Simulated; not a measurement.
# Simulated STM of Al(111)-(√3×√3)R30°-Gd surface alloy, part 2 of 3

What would an STM show on Al(111)-(√3×√3)R30°-Gd surface alloy at several biases?

Plane-wave DFT, PBE-D3(BJ), built-in PAW (the session's first sound run).

So far, work function, upper face (eV): step 2 (relaxing the slab) 2.63.

## (3) Images and spectra

This step: plane-wave DFT, PBE-D3(BJ), built-in PAW; Tersoff-Hamann images.

In the Tersoff-Hamann model the current follows the density of the states between the Fermi level and the bias, at the tip's place. That density is a faint tail, so the mesh is dense, empty bands are added and converged tightly, and narrow windows give the spectrum.

Contents of input.yaml:

```yaml
crystal:
  lattice:
    - [4.9602167291, 0.0, 0.0]
    - [2.4801083646, 4.2956736957, 0.0]
    - [0.0, 0.0, 25.5148057707]
  atoms:
    - { symbol: Al, position: [0.0, 0.0, 0.3331399062] }
    - { symbol: Al, position: [0.3333333333, 0.3333333333, 0.3331399062] }
    - { symbol: Al, position: [0.6666666667, 0.6666666667, 0.3331399062] }
    - { symbol: Al, position: [1.7e-09, 0.6666666667, 0.4247835037] }
    - { symbol: Al, position: [0.3333333317, 1.7e-09, 0.4247835037] }
    - { symbol: Al, position: [0.6666666667, 0.3333333317, 0.4247835037] }
    - { symbol: Al, position: [-0.0095043811, 0.3428377144, 0.5126417004] }
    - { symbol: Al, position: [0.3428377144, 0.6666666667, 0.5126417004] }
    - { symbol: Al, position: [0.6666666667, -0.0095043811, 0.5126417004] }
    - { symbol: Al, position: [0.0, 0.0, 0.5968354366] }
    - { symbol: Al, position: [0.3333333333, 0.3333333333, 0.5968354366] }
    - { symbol: Gd, position: [0.6666666667, 0.6666666667, 0.6264551697], spin: 7.0 }
magnetization:
  spin_polarized: true
kpoints:
  mp_grid: { grid: [18, 18, 1] }
hamiltonian:
  xc: pbe
  dispersion: d3bj
scf:
  occupations: { method: fermi_dirac, width: 0.05 }
  convergence: { dr2_threshold: 1.0e-09 }
  n_extra_bands: 25
efield:
  axis: 3
  dipole_correction: true
  ramp_position: 0.97
  ramp_width: 0.06
output:
  band_densities:
    - { e_range: [-0.05, 0] }
    - { e_range: [-0.4, 0] }
    - { e_range: [-1.2, 0] }
    - { e_range: [0, 0.05] }
    - { e_range: [0, 0.4] }
    - { e_range: [0, 1.2] }
    - { e_range: [-2.0, -1.8] }
    - { e_range: [-1.8, -1.6] }
    - { e_range: [-1.6, -1.4] }
    - { e_range: [-1.4, -1.2] }
    - { e_range: [-1.2, -1.0] }
    - { e_range: [-1.0, -0.8] }
    - { e_range: [-0.8, -0.6] }
    - { e_range: [-0.6, -0.4] }
    - { e_range: [-0.4, -0.2] }
    - { e_range: [-0.2, 0.0] }
    - { e_range: [0.0, 0.2] }
    - { e_range: [0.2, 0.4] }
    - { e_range: [0.4, 0.6] }
    - { e_range: [0.6, 0.8] }
    - { e_range: [0.8, 1.0] }
    - { e_range: [1.0, 1.2] }
    - { e_range: [1.2, 1.4] }
    - { e_range: [1.4, 1.6] }
    - { e_range: [1.6, 1.8] }
    - { e_range: [1.8, 2.0] }
  band_residual_tolerance: 0.0001
  dos: { projected: true, e_range: [-5, 4] }
  write_potential: true
  write_density: true
  volumetric_format: npy
```

Started as:

```sh
> dft run input.yaml --threads 4 --pin off --max-ram 6144MiB --backend cpu --events-out ev --progress --plain --runs-dir out
```

Numbers of over 12 decimals in the logs are rounded to 6 here.

The log of the run:

```text
Gd: projections on atomic orbitals take those of the free atom [Kr 4d10] 4f7 5s2 5p6 5d1 6s2, of charge +0.00 (hamiltonian.pseudopotentials.projection_atoms); the dataset's partial waves leave at most 2.5e-4 of an orbital's norm unspanned inside its sphere
[...]
Crystal: 12 atoms, lattice volume = 543.656 Å³
Basis set: ecut = 420 eV, 10603 PW (Γ)
Bands: 51, of which v1, the nominal top of the filled ones, is band 26 counted from 1 (25 counted from 0)
Symmetry: 6 space group operations
k-points: 37 of 324 (time reversal used)
[...]
Starting moments: Σ|m| = 7 μB on 1 of 12 sites
[...]
SCF iter   1: F=—  HF=-15249.166298 eV  |F-HF|=—  |Δ(HF+E_count)|=         —  Δρ=1.19e-2 (↑9.42e-3 ↓1.19e-2)  dr2=2.12e1  dr2_m=9.25e-2  M=6.941 μB ∫|m|=7.046 μB  β_m=1.00  ethr=3.10e-3  p=-0.000 e·Å  D=-4.98e-9 V/Å  ΔV_dip=0.00 eV  dr2_dipole=6.44e-1  V_vac-E_F(+/−)=6.68/6.68 eV  ⟨swp⟩=8.9  Hψ=22196  notcnv=0  defer=331
[...]
SCF iter  16: F=-15246.511704 eV  HF=-15246.511704 eV  |F-HF|=1.86e-10  |Δ(HF+E_count)|=  4.80e-10  Δρ=4.85e-8 (↑4.85e-8 ↓4.79e-8)  dr2=1.47e-10  dr2_m=3.99e-12  M=7.313 μB ∫|m|=7.465 μB  ethr=1.00e-12  p=0.154 e·Å  D=5.13e-2 V/Å  ΔV_dip=-1.31 eV  dr2_dipole=3.58e-11  V_vac-E_F(+/−)=2.62/3.93 eV  ⟨swp⟩=27.8  Hψ=32481  notcnv=0
SCF 1 converged in 16 iterations: F = -15246.511704 eV  dr2 = 1.47e-10
[...]
SCF converged after 16 iterations
Magnetization: 7.3133 μB (29.1567 up, 21.8433 down)
Absolute magnetization: 7.4671 μB (∫|ρ↑−ρ↓|, with the PAW one-centre terms)
[...]
Per-site moments (μB) at R_I (Å): [(0.000421193, 1.181310), (0.000421193, 1.181310), (0.013972, 1.181310), (0.00227984, 1.143390), (0.00227984, 1.143390), (0.00227984, 1.143390), (7.224553837914455e-5, 1.124290), (7.224553837876099e-5, 1.124290), (7.224553837877607e-5, 1.124290), (0.00203206, 1.124290), (0.00203206, 1.124290), (6.991518, 1.221752)]
Free energy (F): -15246.511704 eV
[...]
Internal energy: -15246.450083 eV  (E = F + TS)
E sigma→0 (E₀):  -15246.480893 eV
Entropy (-TS):   -0.061620 eV (-5.135 meV/atom)
Fermi energy:    1.473992 eV
Dipole field:    D = 0.051316 V/Å  (p = 0.154175 e·Å, saw-weighted, corrected)
Work function:   Φ+ = 2.6209 eV   Φ− = 3.9302 eV
[...]
--- Band table (eV; the first three rows and the last of 74) ---
  k-point 0 ↑: bands = [... 22 lower, -1.0406, -1.0406, -0.5838, -0.4205, -0.4205, -0.0508, 0.4822, 0.4822, ... 21 higher]
  k-point 1 ↑: bands = [... 22 lower, -0.9959, -0.8491, -0.7346, -0.4740, -0.2519, 0.1213, 0.4845, 0.6625, ... 21 higher]
  k-point 2 ↑: bands = [... 22 lower, -0.8292, -0.7562, -0.5733, -0.2309, 0.0539, 0.3406, 0.6426, 0.7349, ... 21 higher]
  k-point 36 ↓: bands = [... 22 lower, 1.8596, 1.8596, 1.9306, 1.9658, 1.9819, 1.9819, 2.0889, 2.1043, ... 21 higher]
--- Band densities, each state counted as filled ---
  window                                       electrons  max residual (eV)  cut levels
  e_range: [-0.05, 0]                0.166667 + 0.209877             2.0e-6           0
  e_range: [-0.4, 0]                 1.219136 + 1.240741             2.0e-6           0
  e_range: [-1.2, 0]                 3.253086 + 3.157407             2.0e-6           0
  e_range: [0, 0.05]                 0.231481 + 0.185185             2.8e-6           0
  e_range: [0, 0.4]                  1.589506 + 2.253086             7.8e-6           0
  e_range: [0, 1.2]                 4.043210 + 10.438272             4.8e-5           0
  e_range: [-2, -1.8]                0.376543 + 0.302469             9.5e-7           0
  e_range: [-1.8, -1.6]              0.620370 + 0.675926             1.4e-6           0
  e_range: [-1.6, -1.4]              0.419753 + 0.308642             1.1e-6           0
  e_range: [-1.4, -1.2]              0.493827 + 0.518519             9.7e-7           0
  e_range: [-1.2, -1]                0.472222 + 0.373457             1.1e-6           0
  e_range: [-1, -0.8]                0.493827 + 0.598765             1.5e-6           0
  e_range: [-0.8, -0.6]              0.604938 + 0.561728             1.3e-6           0
  e_range: [-0.6, -0.4]              0.462963 + 0.382716             1.9e-6           0
  e_range: [-0.4, -0.2]              0.422840 + 0.558642             1.7e-6           0
  e_range: [-0.2, 0]                 0.796296 + 0.682099             2.0e-6           0
  e_range: [0, 0.2]                  0.657407 + 0.768519             4.8e-6           0
  e_range: [0.2, 0.4]                0.932099 + 1.484568             7.8e-6           0
  e_range: [0.4, 0.6]                0.493827 + 5.404321             4.8e-5           0
  e_range: [0.6, 0.8]                0.694444 + 1.432099             4.6e-5           0
  e_range: [0.8, 1]                  0.820988 + 0.712963             3.3e-5           0
  e_range: [1, 1.2]                  0.444444 + 0.635802             3.3e-5           0
  e_range: [1.2, 1.4]                0.700617 + 0.725309             4.6e-5           0
  e_range: [1.4, 1.6]                0.913580 + 0.802469             3.4e-5           0
  e_range: [1.6, 1.8]                0.827160 + 0.817901             3.5e-5           0
  e_range: [1.8, 2]                  0.722222 + 0.685185             3.4e-5           0
```

Elapsed: 73 s, on 4 threads of Intel Xeon Platinum 8488C (Sapphire Rapids), shared host; peak memory 2.6 GiB; 4.6 min of CPU time.

This step gave:

```yaml
energy_at_zero_smearing: -15246.4809 eV
total_moment: 7.313 μB
work_function_upper_face: 2.621 eV
work_function_lower_face: 3.930 eV
dipole_along_the_normal: 0.1542 e·Å
decay_constant_at_minus_0p05_v: 0.7747 Å⁻¹
decay_constant_at_minus_0p4_v: 0.7920 Å⁻¹
decay_constant_at_minus_1p2_v: 0.8281 Å⁻¹
decay_constant_at_plus_0p05_v: 0.7897 Å⁻¹
decay_constant_at_plus_0p4_v: 0.8207 Å⁻¹
decay_constant_at_plus_1p2_v: 0.6359 Å⁻¹
step_between_the_vacuum_levels: -1.309 eV
```

Tip height over the top atom over a1 and a2. Constant current at the density 1.413e-05 e/Å^3, sample bias +0.05 V.

Values in Å, 12 rows by 16 columns, each cell a mean:
```
4.015 4.016 4.014 4.011 4.006 3.999 3.992 3.987 3.984 3.984 3.988 3.993 4.000 4.005 4.010 4.014
4.013 4.014 4.014 4.011 4.006 3.998 3.989 3.980 3.973 3.971 3.973 3.979 3.987 3.996 4.003 4.009
4.008 4.012 4.014 4.012 4.008 4.001 3.990 3.979 3.967 3.960 3.958 3.962 3.970 3.981 3.991 4.000
4.003 4.009 4.013 4.013 4.010 4.004 3.995 3.983 3.970 3.959 3.955 3.955 3.960 3.970 3.982 3.993
3.998 4.006 4.011 4.013 4.013 4.009 4.003 3.993 3.980 3.969 3.960 3.957 3.958 3.965 3.975 3.987
3.997 4.004 4.010 4.013 4.014 4.013 4.009 4.002 3.992 3.982 3.972 3.966 3.965 3.969 3.977 3.986
3.999 4.005 4.010 4.013 4.015 4.015 4.014 4.010 4.004 3.997 3.989 3.984 3.981 3.981 3.985 3.991
4.002 4.007 4.011 4.014 4.016 4.016 4.016 4.014 4.011 4.006 4.001 3.997 3.994 3.993 3.994 3.998
4.008 4.010 4.012 4.014 4.014 4.015 4.016 4.015 4.014 4.013 4.010 4.008 4.006 4.005 4.005 4.006
4.012 4.013 4.014 4.014 4.013 4.013 4.013 4.013 4.013 4.013 4.014 4.013 4.012 4.011 4.011 4.011
4.015 4.014 4.014 4.012 4.010 4.008 4.007 4.006 4.007 4.009 4.010 4.012 4.013 4.014 4.014 4.015
4.016 4.015 4.013 4.011 4.007 4.003 4.000 3.998 3.998 4.000 4.003 4.006 4.010 4.013 4.015 4.016
```
Columns: a1 from 0 to 0.944; rows upwards: a2 from 0 to 0.944.

Tip height over the top atom over a1 and a2. Constant current at the density 1.323e-04 e/Å^3, sample bias -0.05 V.

Ten even steps from '_' (1.76 Å) to '@' (2.60 Å):
```
@@@@@@@@@@@@%%%%######%%%%%%@@@@@@@@
@@@@@@@@@@@@%%####******##%%%%@@@@@@
@@@@@@@@@@@@%%##**++==++++**##%%@@@@
@@@@@@@@@@@@%%##**==--::--++**##%%@@
@@@@@@@@@@@@%%%%**++::____::==**##%%
@@@@@@@@@@@@@@%%##++--______--++##%%
%%@@@@@@@@@@@@%%%%**++::____::==**##
%%@@@@@@@@@@@@@@%%##**==--::--++**##
%%@@@@@@@@@@@@@@@@%%##**++==++++**##
%%@@@@@@@@@@@@@@@@@@%%####******##%%
%%@@@@@@@@@@@@@@@@@@@@%%%%######%%%%
@@@@@@@@@@@@@@@@@@@@@@@@@@%%%%%%%%%%
@@@@@@@@@@@@@@@@@@@@@@@@@@@@@@@@@@@@
@@@@@@@@@@@@@@@@@@@@@@@@@@@@@@@@@@@@
@@@@@@@@@@@@@@@@@@@@@@@@@@@@@@@@@@@@
@@@@@@@@@@@@@@@@@@@@@@@@@@@@@@@@@@@@
@@@@@@@@@@@@@@@@@@@@@@@@@@@@@@@@@@@@
@@@@@@@@@@@@@@%%%%%%%%%%@@@@@@@@@@@@
```
Columns: a1 from 0 to 0.944; rows upwards: a2 from 0 to 0.944.

Tip height over the top atom over a1 and a2. Constant current at the density 9.155e-04 e/Å^3, sample bias -0.4 V.

Ten even steps from '_' (2.437 Å) to '@' (2.515 Å):
```
******##%%@@@@@@@@@@@@@@@@@@@@%%##**
******##%%@@@@@@@@%%%%%%@@@@@@@@%%##
########%%@@@@@@%%##****##%%@@@@@@%%
%%######%%@@@@@@%%**==--==**%%@@@@@@
@@%%####%%@@@@@@%%**--....--**%%@@@@
@@%%%%##%%%%@@@@@@##==..__..==##@@@@
@@@@%%####%%@@@@@@%%**--....--**%%@@
@@@@%%######%%@@@@@@%%**==--==**%%@@
@@@@%%########%%@@@@@@%%##****##%%@@
@@@@%%##******##%%@@@@@@@@%%%%%%@@@@
@@@@%%##********##%%@@@@@@@@@@@@@@@@
@@@@%%##**********##%%@@@@@@@@@@@@@@
@@%%%%####********####%%%%@@@@@@@@@@
%%%%%%######******######%%%%%%%%%%%%
####################################
**######%%%%%%%%%%%%%%%%%%######****
****####%%%%@@@@@@@@@@@@%%%%####****
******##%%@@@@@@@@@@@@@@@@@@%%##****
```
Columns: a1 from 0 to 0.944; rows upwards: a2 from 0 to 0.944.

Tip height over the top atom over a1 and a2. Constant current at the density 9.501e-05 e/Å^3, sample bias -0.4 V.

Ten even steps from '_' (3.986 Å) to '@' (4.004 Å):
```
@@@@@@@@@@%%##****++++**##%%%%@@@@@@
@@@@@@@@@@%%##**==------++**##%%@@@@
@@@@@@@@@@%%##++--::::::::--++##%%@@
@@@@@@@@@@%%##++--::......::--++##%%
%%@@@@@@@@@@%%**--::..____..::--**##
##%%@@@@@@@@%%##++::..______..::==**
##%%@@@@@@@@@@%%**--::..____..::--**
##%%@@@@@@@@@@%%##++--::......::--++
##%%@@@@@@@@@@@@%%##++--::::::::--++
##%%@@@@@@@@@@@@@@%%##**==------++**
%%%%@@@@@@@@@@@@@@@@%%##****++++**##
%%@@@@@@@@@@@@@@@@@@@@%%##########%%
@@@@@@@@@@@@@@@@@@@@@@@@%%%%%%%%%%%%
@@@@@@@@@@@@@@@@@@@@@@@@@@@@@@@@@@@@
@@@@@@@@@@@@@@@@@@@@@@@@@@@@@@@@@@@@
@@@@@@@@@@@@@@@@@@@@@@@@@@@@@@@@@@@@
@@@@@@@@@@%%%%%%%%%%%%@@@@@@@@@@@@@@
@@@@@@@@@@%%##########%%%%@@@@@@@@@@
```
Columns: a1 from 0 to 0.944; rows upwards: a2 from 0 to 0.944.

Density over a1 and a2. Constant height 4 Å over the top atom, sample bias +1.2 V.

Values in units of 1e-3 e/Å³, 12 rows by 16 columns, each cell a mean:
```
1.1 1.1 1.1 1.1 1.2 1.2 1.2 1.3 1.3 1.3 1.3 1.2 1.2 1.2 1.1 1.1
1.1 1.1 1.1 1.1 1.2 1.2 1.2 1.3 1.3 1.3 1.3 1.3 1.3 1.2 1.2 1.1
1.1 1.1 1.1 1.1 1.2 1.2 1.2 1.3 1.4 1.4 1.4 1.4 1.3 1.3 1.2 1.2
1.2 1.1 1.1 1.1 1.1 1.2 1.2 1.3 1.3 1.4 1.4 1.4 1.4 1.3 1.3 1.2
1.2 1.2 1.1 1.1 1.1 1.1 1.2 1.2 1.3 1.3 1.4 1.4 1.4 1.4 1.3 1.3
1.2 1.2 1.1 1.1 1.1 1.1 1.1 1.2 1.2 1.3 1.3 1.4 1.4 1.3 1.3 1.3
1.2 1.2 1.1 1.1 1.1 1.1 1.1 1.1 1.2 1.2 1.2 1.3 1.3 1.3 1.3 1.2
1.2 1.2 1.1 1.1 1.1 1.1 1.1 1.1 1.1 1.2 1.2 1.2 1.2 1.2 1.2 1.2
1.2 1.1 1.1 1.1 1.1 1.1 1.1 1.1 1.1 1.1 1.1 1.1 1.2 1.2 1.2 1.2
1.1 1.1 1.1 1.1 1.1 1.1 1.1 1.1 1.1 1.1 1.1 1.1 1.1 1.1 1.1 1.1
1.1 1.1 1.1 1.1 1.1 1.1 1.1 1.2 1.2 1.1 1.1 1.1 1.1 1.1 1.1 1.1
1.1 1.1 1.1 1.1 1.1 1.2 1.2 1.2 1.2 1.2 1.2 1.2 1.1 1.1 1.1 1.1
```
Columns: a1 from 0 to 0.944; rows upwards: a2 from 0 to 0.944.

The local density of states 4 A over the top atom by energy, zero at the Fermi level; values in e/(Å³ eV):

| energy (eV) | mean over the cell | over Gd (atom 12) | over Al (atom 10) |
| --- | --- | --- | --- |
| -1.90 | 1.2e-5 | 4.5e-6 | 1.5e-5 |
| -1.70 | 1.7e-5 | 9.6e-6 | 2.1e-5 |
| -1.50 | 1.8e-5 | 6.6e-6 | 2.4e-5 |
| -1.30 | 3.0e-5 | 2.4e-5 | 3.4e-5 |
| -1.10 | 2.5e-5 | 2.0e-5 | 2.7e-5 |
| -0.90 | 3.2e-5 | 3.7e-5 | 2.9e-5 |
| -0.70 | 5.2e-5 | 5.4e-5 | 5.1e-5 |
| -0.50 | 8.5e-5 | 9.3e-5 | 8.0e-5 |
| -0.30 | 1.3e-4 | 1.4e-4 | 1.2e-4 |
| -0.10 | 3.5e-4 | 3.3e-4 | 3.6e-4 |
| -0.03 | 2.9e-4 | 2.2e-4 | 3.1e-4 |
| 0.03 | 2.8e-4 | 2.6e-4 | 2.9e-4 |
| 0.10 | 2.4e-4 | 1.8e-4 | 2.7e-4 |
| 0.30 | 3.8e-4 | 2.7e-4 | 4.3e-4 |
| 0.50 | 6.7e-4 | 7.1e-4 | 6.5e-4 |
| 0.70 | 0.00138 | 0.00165 | 0.00126 |
| 0.90 | 0.00176 | 0.00234 | 0.00152 |
| 1.10 | 0.00149 | 0.00196 | 0.00128 |
| 1.30 | 0.00213 | 0.00302 | 0.00174 |
| 1.50 | 0.00282 | 0.00411 | 0.00224 |
| 1.70 | 0.00273 | 0.00458 | 0.00189 |
| 1.90 | 0.00189 | 0.00298 | 0.00137 |

Spin polarisation of the vacuum states at 4 A against energy, zero at the Fermi level:

| energy (eV) | mean over the cell | over Gd (atom 12) | over Al (atom 10) |
| --- | --- | --- | --- |
| -1.90 | 0.174 | 0.423 | 0.133 |
| -1.70 | 0.0331 | 0.0921 | 0.0140 |
| -1.50 | 0.430 | 0.311 | 0.434 |
| -1.30 | 0.0334 | 0.194 | -0.0316 |
| -1.10 | 0.200 | 0.255 | 0.163 |
| -0.90 | 0.00441 | 0.0727 | -0.0520 |
| -0.70 | 0.218 | 0.227 | 0.203 |
| -0.50 | 0.200 | 0.252 | 0.167 |
| -0.30 | 0.00903 | 0.0318 | -0.00861 |
| -0.10 | 0.242 | 0.243 | 0.238 |
| -0.03 | 0.0426 | -0.0125 | 0.0523 |
| 0.03 | 0.232 | 0.303 | 0.199 |
| 0.10 | -0.0114 | -0.0452 | -0.00872 |
| 0.30 | 0.484 | 0.501 | 0.471 |
| 0.50 | 0.219 | 0.441 | 0.119 |
| 0.70 | 0.424 | 0.564 | 0.340 |
| 0.90 | 0.0388 | 0.103 | -0.00684 |
| 1.10 | -0.0950 | -0.0685 | -0.115 |
| 1.30 | -0.251 | -0.122 | -0.356 |
| 1.50 | -0.0592 | 0.0663 | -0.170 |
| 1.70 | -0.240 | -0.0451 | -0.471 |
| 1.90 | -0.0715 | 0.0513 | -0.210 |

States from -1.2 to 0 eV. The planar mean of the window's density by height over the top atom:

| height over the top atom (Å) | planar mean of the window's density (e/Å³) |
| --- | --- |
| 1.50 | 0.00691 |
| 1.75 | 0.00477 |
| 2.00 | 0.00327 |
| 2.25 | 0.00222 |
| 2.50 | 0.00151 |
| 2.75 | 0.00101 |
| 3.00 | 6.8e-4 |
| 3.25 | 4.6e-4 |
| 3.50 | 3.0e-4 |
| 3.75 | 2.0e-4 |
| 4.00 | 1.3e-4 |
| 4.25 | 8.8e-5 |
| 4.50 | 5.8e-5 |
| 4.75 | 3.8e-5 |
| 5.00 | 2.5e-5 |
| 5.25 | 1.6e-5 |
| 5.50 | 1.0e-5 |
| 5.75 | 6.7e-6 |
| 6.00 | 4.3e-6 |
| 6.25 | 2.8e-6 |
| 6.50 | 1.8e-6 |
| 6.75 | 1.1e-6 |
| 7.00 | 7.2e-7 |
| 7.25 | 4.6e-7 |

Projected DOS per atom over height of the atomic layer and energy from the Fermi level. Layers: Al3 Al3 Al3 Al2 Gd from below.

Ten even steps from '_' (0.3 states/eV) to '@' (15.7 states/eV), each cell a mean:
```
__________
__________
__________
__________
________..
________..
________..
________..
________@@
________..
__________
__________
__________
__________
__________
__________
__________
__________
__________
__________
________--
________##
```
Columns: height of the atomic layer (Å) from 8.5 to 16.0 (not evenly spaced); rows upwards: energy from the Fermi level (eV) from -4.97 to 3.92.

Spin density in the ca plane at fractional y = 0.667, with atoms of Al and Gd within 0.2 Å of it.

Ten even steps from '0' (0 e/Å³) to '9' (11 e/Å³), each cell a mean:
```
00000000000000000000000000000000000000000000
00000000000000000000000000000000000000000000
00000000000000000000001210000000000000000000
00000000000000000000005940000000000000000000
00000000000000000000005950000000000000000000
00000000000000000000001310000000000000000000
00000000000000000000000000000000000000000000
00000000000000000000000000000000000000000000
00000000000000000000000000000000000000000000
00000000000000000000000000000000000000000000
00000000000000000000000000000000000000000000
00000000000000000000000000000000000000000000
00000000000000000000000000000000000000000000
```
Columns run along c (16.0 Å, from fractional 0.30 to 0.93 of the cell), rows up along a (5.0 Å). Atoms in or near the plane, at fractional coordinates: Al at (0.33, 0.67), Al at (0.42, 0.00), Al at (0.51, 0.34), Gd at (0.63, 0.67).

(Continued in part 3 of 3.)

[Logs are printed without paths, hosts, clocks, repeated set-up lines and the standing remarks that a program may print on its own settings, such as how far it seeks lower states.]

[Hosts, paths, dates, database ids (printed as entryN), source tags and the programs' standing remarks are cut or masked in the printed files.]
